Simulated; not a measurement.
# SnTeSe monolayer, Janus: modes against biaxial strain in the plane of the sheet

Aim: how do the optical modes of SnTeSe monolayer, Janus shift and split under this strain?

Main program and level: unnamed code; DFT PBE, scalar-relativistic, plane waves, PAW; PAW set soft_1.

Report form: the programs' logs are mostly left out.

### Step 1. Starting point

The cell holds 3 atoms: 1 Sn, 1 Se and 1 Te. Its edges and angles: a = 3.800 Å, b = 3.800 Å, c = 30.000 Å, α = 90.0°, β = 90.0°, γ = 120.0°. Vacuum lies along c. The height across the vacuum is the one that the program set for its solve, not the one typed.

Structure file:

```cif
data_structure
_symmetry_space_group_name_H-M 'P 1'
_symmetry_Int_Tables_number 1
_cell_length_a 3.8000
_cell_length_b 3.8000
_cell_length_c 30.0000
_cell_angle_alpha 90.000
_cell_angle_beta 90.000
_cell_angle_gamma 120.000
_cell_volume 375.16
loop_
_atom_site_label
_atom_site_type_symbol
_atom_site_fract_x
_atom_site_fract_y
_atom_site_fract_z
_atom_site_occupancy
Sn1 Sn 0.00000 0.00000 0.33333 1
Se2 Se 0.33333 0.66667 0.38333 1
Te3 Te 0.66667 0.33333 0.28000 1
```

### Step 2. A rough relaxation first

A rough relaxation comes first, because large forces or stress need no tight tolerances yet. The program lengthens the typed cell of 20.0 Å along the normal to 30.0 Å, as its cut-off of the electrostatics needs, and moves no atom.

input.yaml reads:

```yaml
crystal:
  lattice:
    - [3.8, 0.0, 0.0]
    - [-1.9, 3.2909, 0.0]
    - [0.0, 0.0, 20.0]
  atoms:
    - { symbol: Sn, position: [0.0, 0.0, 0.5] }
    - { symbol: Se, position: [0.333333, 0.666667, 0.575] }
    - { symbol: Te, position: [0.666667, 0.333333, 0.42] }
  periodic: [true, true, false]
kpoints:
  mp_grid: { grid: [6, 6, 1] }
hamiltonian:
  xc: pbe
  pseudopotentials: { kind: paw, paw: { folder: soft_1 } }
scf:
  occupations: { method: gaussian, width: 0.1 }
output:
  forces: true
  stress: true
  eigenvalues: true
relax:
  adjacent_minimum: "off"
  f_tol: 0.05
  max_steps: 80
  cell: { stress_2d_tol: 0.02 }
```

On the command line:

```sh
> dft run input.yaml --threads 8 --pin off --max-ram 16384MiB --backend cpu --events-out ev --progress --plain --runs-dir out
```

The job ended after 9.4 s (8 threads of AMD EPYC 7B13 (Zen 3), shared host; peak memory 0.93 GiB; 64 s of CPU time).

Step by step:

```tsv
step	energy less that of the first step (eV)	largest force component (eV/Å)	volume (Å³)
1	0.0000	2.9974	375.16
2	-0.5845	0.5106	382.40
3	-0.6702	0.3523	402.19
4	-0.6490	0.7331	409.15
5	-0.6863	0.0559	410.33
6	-0.6865	0.0093	411.32
7*	-0.6872	0.0093	411.32
```

Relaxation steps marked * repeat the geometry before them on a plane-wave basis chosen anew for their cell, so energy and pressure can jump there. Relaxation step 4 was tried and not accepted.

The run keeps the 6 symmetry operations that it works with, so distortions that break them were not tested.

```tsv
cell as run	before	after	change
a (Å)	3.800	3.979	+4.7 %
b (Å)	3.800	3.979	+4.7 %
```

The atoms that moved most (Å, along periodic axes as changes of fractional coordinates times the final cell, across vacuum about the mean position):

```tsv
atom	dx	dy	dz	length
Te3	0.000	0.000	-0.201	0.201
Se2	0.000	0.000	0.130	0.130
Sn1	0.000	0.000	0.072	0.072
```

Final coordinates:

```cif
data_structure
_symmetry_space_group_name_H-M 'P 1'
_symmetry_Int_Tables_number 1
_cell_length_a 3.9789
_cell_length_b 3.9789
_cell_length_c 30.0000
_cell_angle_alpha 90.000
_cell_angle_beta 90.000
_cell_angle_gamma 120.000
_cell_volume 411.32
loop_
_atom_site_label
_atom_site_type_symbol
_atom_site_fract_x
_atom_site_fract_y
_atom_site_fract_z
_atom_site_occupancy
Sn1 Sn 0.00000 0.00000 0.33573 1
Se2 Se 0.33333 0.66667 0.38765 1
Te3 Te 0.66667 0.33333 0.27328 1
```

Numbers from this step:

* gap on the k-mesh: 0 eV
* area per atom: 4.57 Å²

The relaxation ends with a largest force component of 0.0093 eV/Å.

### Step 3. Bringing the structure to rest

Harmonic phonons are second derivatives at a point where the forces vanish, and they are wanted at zero stress, so atoms and cell are relaxed first.

input.yaml reads:

```yaml
crystal:
  lattice:
    - [3.9789159145, 0.0, 0.0]
    - [-1.9894579572, 3.4458422614, 0.0]
    - [0.0, 0.0, 30.0]
  atoms:
    - { symbol: Sn, position: [0.0, 0.0, 0.3357321029] }
    - { symbol: Se, position: [0.3333333333, 0.6666666667, 0.3876506041] }
    - { symbol: Te, position: [0.6666666667, 0.3333333333, 0.2732839597] }
  periodic: [true, true, false]
kpoints:
  mp_grid: { grid: [12, 12, 1] }
hamiltonian:
  xc: pbe
  pseudopotentials: { kind: paw, paw: { folder: soft_1 } }
scf:
  occupations: { method: gaussian, width: 0.1 }
output:
  forces: true
  stress: true
  eigenvalues: true
  write_density: true
  write_potential: true
  elf: true
  volumetric_format: npy
relax:
  adjacent_minimum: "off"
  f_tol: 0.005
  max_steps: 80
  cell: { stress_2d_tol: 0.02 }
```

The job ended after 17 s (8 threads; peak memory 1.2 GiB).

Step by step:

```tsv
step	energy less that of the first step (eV)	largest force component (eV/Å)	volume (Å³)
1	0.0000	0.1361	411.32
2	-0.0015	0.0469	412.84
3	-0.0017	0.0368	413.31
4	-0.0018	0.0177	413.91
5	-0.0018	0.0000	413.69
6*	-0.0018	0.0000	413.69
```

Relaxation steps marked * repeat the geometry before them on a plane-wave basis chosen anew for their cell, so energy and pressure can jump there.

The run keeps the 6 symmetry operations that it works with, so distortions that break them were not tested.

```tsv
cell as run	before	after	change
a (Å)	3.979	3.990	+0.3 %
b (Å)	3.979	3.990	+0.3 %
```

The atoms that moved most (Å, along periodic axes as changes of fractional coordinates times the final cell, across vacuum about the mean position):

```tsv
atom	dx	dy	dz	length
Te3	0.000	0.000	0.019	0.019
Sn1	0.000	0.000	-0.011	0.011
Se2	0.000	0.000	-0.008	0.008
```

The relaxed structure:

```xyz
3
Lattice="3.9904 0.0000 0.0000 -1.9952 3.4557 0.0000 0.0000 0.0000 30.0000" Properties=species:S:1:pos:R:3
Sn    0.0000    0.0000   10.0605
Se    0.0000    2.3038   11.6217
Te    1.9952    1.1519    8.2178
```

This step gave:

```yaml
area_per_atom: 4.597 Å²
```

ELF in the ac plane at fractional y = 0.000, with atoms of Sn within 0.2 Å of it. It is the smooth field of the valence electrons, not physical close to the nuclei.

Ten even steps from '_' (0.00) to '@' (0.69), each cell a mean:
```
____________________________
____________________________
____________________________
____________________________
____________________________
____________________________
____________________________
____________________________
____________________________
____________________________
____________________________
____________________________
____________________________
______..::==++**++==::______
....::==##@@@@@@@@%%**--::..
....::====++======++==--::..
::::--==++**++++++**++==--::
....::++%%@@@@@@@@@@##==::..
______::==**######++--..____
____________________________
____________________________
____________________________
____________________________
____________________________
```
Columns run along a (4.0 Å), rows up along c (30.0 Å). Atoms in or near the plane, at fractional coordinates: Sn at (0.00, 0.34).

Electrostatic potential energy in the ac plane at fractional y = 0.000, with atoms of Sn within 0.2 Å of it. With pseudopotentials it is smooth inside the atoms' cores, unlike the true potential.

Values in eV, 24 rows by 14 columns, each cell a mean:
```
  0   0   0   0   0   0   0   0   0   0   0   0   0   0
  0   0   0   0   0   0   0   0   0   0   0   0   0   0
  0   0   0   0   0   0   0   0   0   0   0   0   0   0
  0   0   0   0   0   0   0   0   0   0   0   0   0   0
  0   0   0   0   0   0   0   0   0   0   0   0   0   0
  0   0   0   0   0   0   0   0   0   0   0   0   0   0
  0   0   0   0   0   0   0   0   0   0   0   0   0   0
  0   0   0   0   0   0   0   0   0   0   0   0   0   0
  0   0   0   0   0   0   0   0   0   0   0   0   0   0
  0   0   0   0   0   0   0   0   0   0   0   0   0   0
  0   0   0   0   0   0   0   0   0   0   0   0   0   0
  0   0   0   0   0   0   0   0   0   0   0   0   0   0
  0   0   0   0   0   0   0   0   0   0   0   0   0   0
  0   0   0   0   0  -1  -1  -1  -1   0   0   0   0   0
 -4  -4  -3  -3  -3  -4  -5  -6  -5  -4  -3  -3  -3  -4
 -6  -9 -11 -10  -8  -5  -4  -3  -4  -6  -9 -11 -11  -8
 -9 -10 -10  -9  -7  -5  -4  -4  -4  -5  -7  -9 -10  -9
 -2  -2  -2  -3  -4  -6  -8  -9  -8  -6  -4  -3  -2  -2
  0   0  -1  -1  -1  -1  -2  -2  -2  -1  -1  -1  -1   0
  0   0   0   0   0   0   0   0   0   0   0   0   0   0
  0   0   0   0   0   0   0   0   0   0   0   0   0   0
  0   0   0   0   0   0   0   0   0   0   0   0   0   0
  0   0   0   0   0   0   0   0   0   0   0   0   0   0
  0   0   0   0   0   0   0   0   0   0   0   0   0   0
```
Columns run along a (4.0 Å; values clipped at the 3rd and 97th percentile), rows up along c (30.0 Å). Atoms in or near the plane, at fractional coordinates: Sn at (0.00, 0.34).

Valence density in the ac plane at fractional y = 0.000, with atoms of Sn within 0.2 Å of it. It is the smooth field of the valence electrons, not physical close to the nuclei.

Values in units of 1e0 e/Å³, 24 rows by 14 columns, each cell a mean:
```
0.0 0.0 0.0 0.0 0.0 0.0 0.0 0.0 0.0 0.0 0.0 0.0 0.0 0.0
0.0 0.0 0.0 0.0 0.0 0.0 0.0 0.0 0.0 0.0 0.0 0.0 0.0 0.0
0.0 0.0 0.0 0.0 0.0 0.0 0.0 0.0 0.0 0.0 0.0 0.0 0.0 0.0
0.0 0.0 0.0 0.0 0.0 0.0 0.0 0.0 0.0 0.0 0.0 0.0 0.0 0.0
0.0 0.0 0.0 0.0 0.0 0.0 0.0 0.0 0.0 0.0 0.0 0.0 0.0 0.0
0.0 0.0 0.0 0.0 0.0 0.0 0.0 0.0 0.0 0.0 0.0 0.0 0.0 0.0
0.0 0.0 0.0 0.0 0.0 0.0 0.0 0.0 0.0 0.0 0.0 0.0 0.0 0.0
0.0 0.0 0.0 0.0 0.0 0.0 0.0 0.0 0.0 0.0 0.0 0.0 0.0 0.0
0.0 0.0 0.0 0.0 0.0 0.0 0.0 0.0 0.0 0.0 0.0 0.0 0.0 0.0
0.0 0.0 0.0 0.0 0.0 0.0 0.0 0.0 0.0 0.0 0.0 0.0 0.0 0.0
0.0 0.0 0.0 0.0 0.0 0.0 0.0 0.0 0.0 0.0 0.0 0.0 0.0 0.0
0.0 0.0 0.0 0.0 0.0 0.0 0.0 0.0 0.0 0.0 0.0 0.0 0.0 0.0
0.0 0.0 0.0 0.0 0.0 0.0 0.0 0.0 0.0 0.0 0.0 0.0 0.0 0.0
0.0 0.0 0.0 0.0 0.0 0.0 0.0 0.0 0.0 0.0 0.0 0.0 0.0 0.0
0.1 0.1 0.1 0.1 0.2 0.2 0.2 0.3 0.2 0.2 0.1 0.1 0.1 0.1
6.3 4.6 1.8 0.5 0.2 0.2 0.1 0.1 0.2 0.2 0.3 0.8 2.6 5.1
3.2 2.3 1.0 0.4 0.2 0.2 0.2 0.2 0.2 0.2 0.2 0.5 1.4 2.6
0.1 0.1 0.1 0.1 0.2 0.2 0.3 0.3 0.3 0.2 0.2 0.1 0.1 0.1
0.0 0.0 0.0 0.0 0.0 0.0 0.1 0.1 0.1 0.0 0.0 0.0 0.0 0.0
0.0 0.0 0.0 0.0 0.0 0.0 0.0 0.0 0.0 0.0 0.0 0.0 0.0 0.0
0.0 0.0 0.0 0.0 0.0 0.0 0.0 0.0 0.0 0.0 0.0 0.0 0.0 0.0
0.0 0.0 0.0 0.0 0.0 0.0 0.0 0.0 0.0 0.0 0.0 0.0 0.0 0.0
0.0 0.0 0.0 0.0 0.0 0.0 0.0 0.0 0.0 0.0 0.0 0.0 0.0 0.0
0.0 0.0 0.0 0.0 0.0 0.0 0.0 0.0 0.0 0.0 0.0 0.0 0.0 0.0
```
Columns run along a (4.0 Å), rows up along c (30.0 Å). Atoms in or near the plane, at fractional coordinates: Sn at (0.00, 0.34).

### Step 4. Tight relaxation

Phonons need small forces and stress, so the relaxation is finished with tight tolerances on 12×12×1 k points.

input.yaml, the sections that differ from step 3:

```yaml
crystal:
  lattice:
    - [3.9903554847, 0.0, 0.0]
    - [-1.9951777423, 3.4557492199, 0.0]
    - [0.0, 0.0, 30.0]
  atoms:
    - { symbol: Sn, position: [0.0, 0.0, 0.335350006] }
    - { symbol: Se, position: [0.3333333333, 0.6666666667, 0.3873888371] }
    - { symbol: Te, position: [0.6666666667, 0.3333333333, 0.2739278235] }
  periodic: [true, true, false]
scf:
  occupations: { method: methfessel_paxton, width: 0.2 }
relax:
  adjacent_minimum: "off"
  f_tol: 0.001
  max_steps: 60
  cell: { stress_2d_tol: 0.002 }
# kpoints, hamiltonian, output: as in step 3
```

The job ended after 17 s (8 threads; peak memory 1.1 GiB).

Little changed from the start: no atom moved by 0.005 Å and no cell edge by 0.1 %.

This step gave:

* area per atom: 4.602 Å²

ELF in the ac plane at fractional y = 0.000, with atoms of Sn within 0.2 Å of it. It is the smooth field of the valence electrons, not physical close to the nuclei.

Ten even steps from '_' (0.00) to '@' (0.69), each cell a mean:
```
____________________________
____________________________
____________________________
____________________________
____________________________
____________________________
____________________________
____________________________
____________________________
____________________________
____________________________
____________________________
____________________________
______..::==++**++==::______
....::==##@@@@@@@@%%**--::..
....::====++======++==--::..
::::--==++**++++++**++==--::
....::++%%@@@@@@@@@@##==::..
______::==**######++--..____
____________________________
____________________________
____________________________
____________________________
____________________________
```
Columns run along a (4.0 Å), rows up along c (30.0 Å). Atoms in or near the plane, at fractional coordinates: Sn at (0.00, 0.34).

Valence density in the ac plane at fractional y = 0.000, with atoms of Sn within 0.2 Å of it. It is the smooth field of the valence electrons, not physical close to the nuclei.

Ten steps, logarithmic in the rise over the least value, from '_' (0.00 × 1e0 e/Å³) to '@' (6.24 × 1e0 e/Å³), each cell a mean:
```
____________________________
____________________________
____________________________
____________________________
____________________________
____________________________
____________________________
____________________________
____________________________
____________________________
____________________________
____________________________
____________________________
____________......__________
......::::--------::::::....
@@@@##==--::::::::::--++%%@@
%%##**==--::::::::----==**%%
......::::----------::::....
__________..........________
____________________________
____________________________
____________________________
____________________________
____________________________
```
Columns run along a (4.0 Å), rows up along c (30.0 Å). Atoms in or near the plane, at fractional coordinates: Sn at (0.00, 0.34).

Electrostatic potential energy in the ac plane at fractional y = 0.000, with atoms of Sn within 0.2 Å of it. With pseudopotentials it is smooth inside the atoms' cores, unlike the true potential.

Values in eV, 24 rows by 14 columns, each cell a mean:
```
  0   0   0   0   0   0   0   0   0   0   0   0   0   0
  0   0   0   0   0   0   0   0   0   0   0   0   0   0
  0   0   0   0   0   0   0   0   0   0   0   0   0   0
  0   0   0   0   0   0   0   0   0   0   0   0   0   0
  0   0   0   0   0   0   0   0   0   0   0   0   0   0
  0   0   0   0   0   0   0   0   0   0   0   0   0   0
  0   0   0   0   0   0   0   0   0   0   0   0   0   0
  0   0   0   0   0   0   0   0   0   0   0   0   0   0
  0   0   0   0   0   0   0   0   0   0   0   0   0   0
  0   0   0   0   0   0   0   0   0   0   0   0   0   0
  0   0   0   0   0   0   0   0   0   0   0   0   0   0
  0   0   0   0   0   0   0   0   0   0   0   0   0   0
  0   0   0   0   0   0   0   0   0   0   0   0   0   0
  0   0   0   0   0  -1  -1  -1  -1   0   0   0   0   0
 -4  -4  -3  -3  -3  -4  -5  -6  -5  -4  -3  -3  -3  -4
 -6  -9 -11 -10  -8  -5  -4  -3  -4  -6  -9 -11 -11  -8
 -9 -10 -10  -9  -7  -5  -4  -4  -4  -5  -7  -9 -10  -9
 -2  -2  -2  -3  -4  -6  -8  -9  -8  -6  -4  -3  -2  -2
  0   0  -1  -1  -1  -1  -2  -2  -1  -1  -1  -1  -1   0
  0   0   0   0   0   0   0   0   0   0   0   0   0   0
  0   0   0   0   0   0   0   0   0   0   0   0   0   0
  0   0   0   0   0   0   0   0   0   0   0   0   0   0
  0   0   0   0   0   0   0   0   0   0   0   0   0   0
  0   0   0   0   0   0   0   0   0   0   0   0   0   0
```
Columns run along a (4.0 Å; values clipped at the 3rd and 97th percentile), rows up along c (30.0 Å). Atoms in or near the plane, at fractional coordinates: Sn at (0.00, 0.34).

The largest force component left is 0.48 meV/Å, within the tolerances set.

### Step 5. Modes at rest

The force constants come from the linear response of the density to a displacement.

The modes at rest are the reference of the series.

input.yaml, the sections that differ from step 4:

```yaml
crystal:
  lattice:
    - [3.9926122787, 0.0, 0.0]
    - [-1.9963061393, 3.4577036608, 0.0]
    - [0.0, 0.0, 30.0]
  atoms:
    - { symbol: Sn, position: [0.0, 0.0, 0.3352935155] }
    - { symbol: Se, position: [0.3333333333, 0.6666666667, 0.3873331726] }
    - { symbol: Te, position: [0.6666666667, 0.3333333333, 0.2740399784] }
  periodic: [true, true, false]
output:
  eigenvalues: true
phonons:
  method: dfpt
# kpoints, hamiltonian, scf: as in step 4
# relax: removed
```

Elapsed: 40 s, on 8 threads; peak memory 2.3 GiB; 4.8 min of CPU time.

This step gave:

```
sum-rule residual before enforcement                    : 1.18e-4 eV/Å²
point group                                             : 3m
highest optical mode at the zone centre (no LO-TO term) : 207.5 cm⁻¹
lowest optical zone-centre mode                         : 77.27 cm⁻¹
```

Patterns of degenerate modes are one choice out of their space. Modes at Γ, with each element's share of the kinetic energy:

```tsv
mode	frequency (cm⁻¹)	symmetry	Sn %	Se %	Te %
1	0.0	acoustic	36	24	39
2	0.0	acoustic	36	24	39
3	0.0	acoustic	36	24	39
4	77.3	E	11	31	58
5	77.3	E	11	31	58
6	115.3	E	52	45	3
7	115.3	E	52	45	3
8	130.4	A1	13	28	59
9	207.5	A1	50	48	2
```

Displacements in mode 5 (77.3 cm⁻¹), the largest set to 1:
```
Sn1  0.11 -0.46  0.00
Se2  0.22 -0.93  0.00
Te3 -0.23  1.00  0.00
```

Displacements in mode 9 (207.5 cm⁻¹), the largest set to 1:
```
Sn1  0.00  0.00  0.83
Se2  0.00  0.00 -1.00
Te3  0.00  0.00 -0.16
```

Before it was imposed, the acoustic sum rule was missed by 1.2e-4 eV/Å². Small misses are needed for a sound result but don't prove that mesh and cutoff are converged. The lowest optical mode is real, 77.3 cm⁻¹.

### Step 6. A member of the series: biaxial strain of +5 % in the plane of the sheet

The cell takes a biaxial strain of +5 % in the plane of the sheet. The cell is held, and the atoms relax in it.

input.yaml, the sections that differ from step 5:

```yaml
crystal:
  lattice:
    - [4.1922428927, 0.0, 0.0]
    - [-2.0961214463, 3.6305888439, 0.0]
    - [0.0, 0.0, 30.0]
  atoms:
    - { symbol: Sn, position: [0.0, 0.0, 0.3348244535] }
    - { symbol: Se, position: [0.3333333333, 0.6666666667, 0.3855190964] }
    - { symbol: Te, position: [0.6666666667, 0.3333333333, 0.2763231166] }
  periodic: [true, true, false]
output:
  forces: true
  stress: true
  eigenvalues: true
relax:
  adjacent_minimum: "off"
  f_tol: 0.001
  max_steps: 60
# kpoints, hamiltonian, scf: as in step 5
# phonons: removed
```

Wall time 14 s (8 threads); peak memory 1.2 GiB; 1.7 min of CPU time.

Relaxation path:

```tsv
step	energy less that of the first step (eV)	largest force component (eV/Å)
1	0.0000	0.1009
2	0.0007	0.1190
3	-0.0013	0.0075
4	-0.0013	0.0042
5	-0.0013	0.0001
```

Relaxation step 2 was tried and not accepted.

The run keeps the 6 symmetry operations that it works with, so distortions that break them were not tested.

The atoms that moved most (Å):

```tsv
atom	dx	dy	dz	length
Te3	0.000	0.000	0.015	0.015
Se2	0.000	0.000	-0.013	0.013
```

The relaxed structure:

```
Sn Se Te
1.0
     4.19224    0.00000    0.00000
    -2.09612    3.63059    0.00000
     0.00000    0.00000   30.00000
Sn Se Te
1 1 1
Cartesian
  0.0000 0.0000 10.0432
  0.0000 2.4204 11.5521
  2.0961 1.2102 8.3047
```

This step gave:

| Quantity | Value |
| --- | --- |
| gap on the k-mesh | 0.2308 eV |
| area per atom | 5.073 Å² |

The largest force component left is 0.063 meV/Å.

### Step 7. Zone-centre modes of the member: biaxial strain of +5 % in the plane of the sheet

The zone-centre modes follow for biaxial strain of +5 % in the plane of the sheet.

input.yaml, the sections that differ from step 6:

```yaml
crystal:
  lattice:
    - [4.1922428927, 0.0, 0.0]
    - [-2.0961214463, 3.6305888439, 0.0]
    - [0.0, 0.0, 30.0]
  atoms:
    - { symbol: Sn, position: [0.0, 0.0, 0.334773247] }
    - { symbol: Se, position: [0.3333333333, 0.6666666667, 0.3850708312] }
    - { symbol: Te, position: [0.6666666667, 0.3333333333, 0.2768225883] }
  periodic: [true, true, false]
output:
  eigenvalues: true
phonons:
  method: dfpt
# kpoints, hamiltonian, scf: as in step 6
# relax: removed
```

Wall time 44 s (8 threads); peak memory 2.5 GiB; 5.3 min of CPU time.

This step gave:

| Item | Value |
| --- | --- |
| sum-rule residual before enforcement | 1.76e-4 eV/Å² |
| highest optical mode at the zone centre (no LO-TO term) | 199.8 cm⁻¹ |
| lowest optical zone-centre mode | 76.19 cm⁻¹ |

Patterns of degenerate modes are one choice out of their space. The modes at Γ (shares of kinetic energy by element, %):

```tsv
mode	frequency (cm⁻¹)	symmetry	Sn %	Se %	Te %
1	0.0	acoustic	36	24	39
2	0.0	acoustic	36	24	39
3	0.0	acoustic	36	24	39
4	76.2	E	2	50	48
5	76.2	E	2	50	48
6	100.3	E	61	26	13
7	100.3	E	61	26	13
8	132.4	A1	4	44	52
9	199.8	A1	59	32	9
```

The lowest optical mode is real, 76.2 cm⁻¹, and the highest lies at 199.8 cm⁻¹.

Between step 5 and this run (strain 5 %) the value for the highest optical mode at the zone centre (no LO-TO term) moves from 207 cm⁻¹ to 200 cm⁻¹ (-4 %).

[end of part 1 of 2]

[Logs are printed without paths, hosts, clocks, repeated set-up lines and the standing remarks that a program may print on its own settings, such as how far it seeks lower states.]

[Hosts, paths, dates, database ids (printed as entryN), source tags and the programs' standing remarks are cut or masked in the printed files.]
